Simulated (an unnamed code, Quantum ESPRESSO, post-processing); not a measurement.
# Calculated records

### Ballistic transmission: Ga chain with one bond drawn out by 1.5 Å

The cell holds 10 atoms: 10 Ga. Its edges and angles: a = 7.500 Å, b = 7.500 Å, c = 27.000 Å, α = 90.0°, β = 90.0°, γ = 90.0°. Regions: left lead, 5 atoms (5 Ga); right lead, 5 atoms (5 Ga). Vacuum lies along a and b. The structure is stacked along c, and the current runs across the ab planes.

```
method                                                     : plane-wave DFT, PBE, GBRV ultrasoft pseudopotentials (and 3 further levels or steps)
program                                                    : Quantum ESPRESSO 7.5, the unnamed code and post-processing
settings of one run                                        : cutoff 34 Ry, smearing, Marzari-Vanderbilt smearing, smearing width 0.01 Ry, SCF threshold 1.00e-7 Ry, gbrv-pbe-1.5 potentials, 1×1×3 k-mesh, mpi ranks 4, pools 1, omp threads 1
notes                                                      : pwcond’s lead, cut out of the junction cell, has fewer channels than the unnamed code’s near 1.3 eV, so its T is in doubt there. The geometry is as built, not relaxed, and the leads are short.
conductance from T at the Fermi level, a cell (G₀ = 2e²/h) : 0.895 G₀
lead channels per spin                                     : 3.00
the same conductance by unnamed                            : 0.701 G₀
```

The junction conducts 0.895 G₀ a cell at the Fermi level (PBE, GBRV ultrasoft). At the Fermi level the junction passes 30 % of what the leads offer.

Wall times in the study that this comes from, which may hold more runs than are used here (PBE, Ga, 10 atoms), on shared hosts:

| program | run | k-mesh | cutoff | hardware | wall time |
| --- | --- | --- | --- | --- | --- |
| unnamed code | SCF and transmission | 1×1×4 | 420 eV | 4 threads of Arm Neoverse V2 | 22 s |

Each time is that of one step. Some steps read the files of earlier runs, which need not all be listed here.

[Logs are printed without paths, hosts, clocks, repeated set-up lines and the standing remarks that a program may print on its own settings, such as how far it seeks lower states.]

[Hosts, paths, dates, database ids (printed as entryN), source tags and the programs' standing remarks are cut or masked in the printed files.]

[Maps of the electrostatic potential energy from the unnamed code leave out the sawtooth potential of an applied field or a dipole correction, so their vacuum need not be flat; planar profiles and work functions include it.]
